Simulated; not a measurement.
# Electroresistance of NbB2/GaN/NbC, part 6 of 6

Aim: does the conductance of NbB2/GaN/NbC change when the barrier's polarity is reversed? The lower electrode is NbB2 AlB2(0001), the upper one NbC rock salt(111); the barrier is GaN zinc blende(111) (whole bilayers). In the first transport cell, after relaxation, the nearest pair of electrode and barrier is Nb–N at 2.09 Å, along the normal, at the lower face and Nb–Ga at 3.07 Å, at a slant, at the upper one. All share a net of side 3.11 Å, which strains the lower electrode by +0.0 %, the upper one by -2.3 % and the barrier by -3.3 %, against typed lattice constants near PBE's. The first steps treat the bulk electrodes alone.

PBE DFT, plane waves, PAW files (the session's first sound run).

So far, transmission at the Fermi level (a spin, zone mean): step 5 (T(E) of the junction, polarity N face on the lower electrode, gap between the …) 0.00139; step 6 (conductance on a fine mesh, polarity N face on the lower electrode, gap between …) 0.00183; step 8 (T(E) of the junction, polarity Ga face on the lower electrode, gap between the …) 0.00143. Also channels of the lower lead: step 5 1.41; step 6 1.35; step 8 1.41.

### 9. Conductance on a fine mesh, polarity Ga face on the lower electrode, gap between the electrodes 13.19 Å (continued)

Level of this step: PBE DFT, plane waves, PAW files; ballistic transmission by layer matching between semi-infinite leads.

Transmission over k1 and k2. At 0.0025 eV from the Fermi level.

Ten even steps from '0' (0.00 × 1e-2) to '9' (1.70 × 1e-2), each cell a mean:
```
000001000000000000000000000000
000005000000040000000000000000
000001100000030000000000000000
001500010000011006100000000000
000000111000002011000000000000
000000016200001820000000000000
000000000842004910000000000000
000000000165204550000000000000
001100000003111130000000030000
000410110131200011231012140000
000000006964100000255870000000
000002021014210000224201200200
000004100000003011120000001310
000000000000005430345000000000
000000000000002850045500000000
000000000000001910001551000000
000000000000012120000030210000
000000000000040010000002001300
000000000000020001000000100200
000000000000000006000000060000
000000000000000000100000010000
000000000000000000000000000000
```
Columns: k1 (b1) from -0.5 to 0.467; rows upwards: k2 (b2) from -0.5 to 0.467.

G = 1.8e12 S/m² (1/G = 0.555 Ω µm²), 0.93 times the step before of this kind, a change inside the error estimates. The largest error estimate is 95 %, from the leads' potential steps. In the worse lead the potential repeats within 33 meV, which the program flags as too much for a lead, so G carries that doubt.

### 10. Electroresistance

This step: Tunnel electroresistance (G_up - G_down) / G_down from the conductances of both polarities, PBE DFT, plane waves, PAW files.

No new run: the two polarities are divided.

Numbers from this step:

```
conductance, first polarity (S/m²)  : 1.93e12
conductance, second polarity (S/m²) : 1.80e12
electroresistance                   : 7.2 %
```

The two conductances carry error estimates of up to 64 % and 95 %, which the ratio inherits.

### 11. A check of the settings

This step: PBE DFT, plane waves, PAW files; ballistic transmission by layer matching between semi-infinite leads; changed: magnetization.spin_polarized = [1, 2].

System of this step: NbB2/GaN/NbC. The cell holds 45 atoms: 16 Nb, 14 B, 4 N, 4 Ga and 7 C. Cell: a = 3.110 Å, b = 3.110 Å, c = 68.820 Å, α = 90.0°, β = 90.0°, γ = 120.0°. Regions: left electrode, 22 atoms (8 Nb and 14 B); barrier, 8 atoms (4 N and 4 Ga); right electrode, 15 atoms (8 Nb and 7 C). Vacuum lies along c.

The setting was drawn as a possible misstep, on purpose. Where the input is shown as a difference, that is against the step before, not the twin.

Contents of input.yaml:

```yaml
crystal:
  lattice:
    - [3.11, 0.0, 0.0]
    - [-1.555, 2.6933390058, 0.0]
    - [0.0, 0.0, 68.8195288789]
  atoms:
    - { symbol: Nb, position: [0.0, 0.0, 0.1017153142] }
    - { symbol: B, position: [0.33333333, 0.66666667, 0.1259076751] }
    - { symbol: B, position: [0.66666667, 0.33333333, 0.1259076751] }
    - { symbol: Nb, position: [0.0, 0.0, 0.1501000361] }
    - { symbol: B, position: [0.33333333, 0.66666667, 0.1742923971] }
    - { symbol: B, position: [0.66666667, 0.33333333, 0.1742923971] }
    - { symbol: Nb, position: [0.0, 0.0, 0.1984847581] }
    - { symbol: B, position: [0.33333333, 0.66666667, 0.2226771191] }
    - { symbol: B, position: [0.66666667, 0.33333333, 0.2226771191] }
    - { symbol: Nb, position: [0.0, 0.0, 0.2468694801] }
    - { symbol: B, position: [0.33333333, 0.66666667, 0.2710618411] }
    - { symbol: B, position: [0.66666667, 0.33333333, 0.2710618411] }
    - { symbol: Nb, position: [0.0, 0.0, 0.2952542021] }
    - { symbol: B, position: [0.33333333, 0.66666667, 0.3194465631] }
    - { symbol: B, position: [0.66666667, 0.33333333, 0.3194465631] }
    - { symbol: Nb, position: [0.0, 0.0, 0.3436389241] }
    - { symbol: B, position: [0.33333333, 0.66666667, 0.3678312851] }
    - { symbol: B, position: [0.66666667, 0.33333333, 0.3678312851] }
    - { symbol: Nb, position: [0.0, 0.0, 0.392023646] }
    - { symbol: B, position: [0.33333333, 0.66666667, 0.416216007] }
    - { symbol: B, position: [0.66666667, 0.33333333, 0.416216007] }
    - { symbol: Nb, position: [0.0, 0.0, 0.4393139627] }
    - { symbol: "N", position: [0.0, 0.0, 0.4696792016] }
    - { symbol: Ga, position: [0.33333333, 0.66666667, 0.4802847572] }
    - { symbol: "N", position: [0.33333333, 0.66666667, 0.5085677777] }
    - { symbol: Ga, position: [0.66666667, 0.33333333, 0.5191027666] }
    - { symbol: "N", position: [0.66666667, 0.33333333, 0.5472970688] }
    - { symbol: Ga, position: [0.0, 0.0, 0.5578747707] }
    - { symbol: "N", position: [0.0, 0.0, 0.5861156054] }
    - { symbol: Ga, position: [0.33333333, 0.66666667, 0.5977590942] }
    - { symbol: Nb, position: [0.66666667, 0.33333333, 0.634014469] }
    - { symbol: C, position: [0.0, 0.0, 0.6502750586] }
    - { symbol: Nb, position: [0.33333333, 0.66666667, 0.6693527223] }
    - { symbol: C, position: [0.66666667, 0.33333333, 0.6884303859] }
    - { symbol: Nb, position: [0.0, 0.0, 0.7075080495] }
    - { symbol: C, position: [0.33333333, 0.66666667, 0.7265857132] }
    - { symbol: Nb, position: [0.66666667, 0.33333333, 0.7456633768] }
    - { symbol: C, position: [0.0, 0.0, 0.7647410404] }
    - { symbol: Nb, position: [0.33333333, 0.66666667, 0.7838187041] }
    - { symbol: C, position: [0.66666667, 0.33333333, 0.8028963677] }
    - { symbol: Nb, position: [0.0, 0.0, 0.8219740313] }
    - { symbol: C, position: [0.33333333, 0.66666667, 0.841051695] }
    - { symbol: Nb, position: [0.66666667, 0.33333333, 0.8601293586] }
    - { symbol: C, position: [0.0, 0.0, 0.8792070222] }
    - { symbol: Nb, position: [0.33333333, 0.66666667, 0.8982846858] }
kpoints:
  mp_grid: { grid: [12, 12, 1] }
scf:
  occupations: { method: fermi_dirac, width: 0.1 }
  max_iter: 150
hamiltonian:
  xc: pbe
output:
  transmission:
    kmesh: [12, 12]
    e_range: [-2, 3]
    de: 0.1
    leads: [[9, 12], [37, 39]]
  dos: { projected: true, e_range: [-6, 5], de: 0.05 }
  write_potential: true
  write_density: true
  volumetric_format: npy
magnetization:
  spin_polarized: [1, 2]
```

Started as:

```bash
> dft run input.yaml --threads 4 --pin off --max-ram 12288MiB --backend cpu --events-out ev --progress --plain --runs-dir out
```

Numbers of over 12 decimals in the logs are rounded to 6 here.

Output:

```text
Error: YAML parse error: error: line 70 column 19: expected string scalar
  --> <input>:70:19
   |
68 |   volumetric_format: npy
69 | magnetization:
70 |   spin_polarized: [1, 2]
   |                   ^ expected string scalar
```

Run time: 0.02 s. Hardware: 4 threads of Intel Xeon 6975P-C (Granite Rapids), shared host; peak memory 0.03 GiB.

The input was rejected at the start.

The program's message: “Error: YAML parse error: error: line 70 column 19: expected string scalar”

The change that led to it: magnetization.spin_polarized = [1, 2].

### 12. What came out

```json
{
  "conductance, N face on the lower electrode": "1.9e12 S/m²",
  "conductance, Ga face on the lower electrode": "1.8e12 S/m²"
}
```

**Reading.** The two polarities differ in conductance by a factor of 1.1, which is small. The polarity here is that of growth: the two cells are two junctions, and whether a field could switch one into the other isn't tested. The distance between the electrodes differs too: it is 13.40 against 13.19 Å. The program's largest error estimate on these conductances is 95 %, from the leads' potential steps, in the run that gave 1.8e12 S/m², so that value may be off by a large factor, and what is derived from it shares the doubt. In 2 of these 2 runs a lead's potential steps by more than 25 meV, which the program flags as too much. No spin-orbit coupling, phonons, disorder or image charges enter; the interfaces are ordered, one cell wide and lattice-matched by strain. Semilocal gaps are too small, which can bring a band edge of the barrier nearer to the Fermi level than it is.

[Logs are printed without paths, hosts, clocks, repeated set-up lines and the standing remarks that a program may print on its own settings, such as how far it seeks lower states.]

[Hosts, paths, dates, database ids (printed as entryN), source tags and the programs' standing remarks are cut or masked in the printed files.]
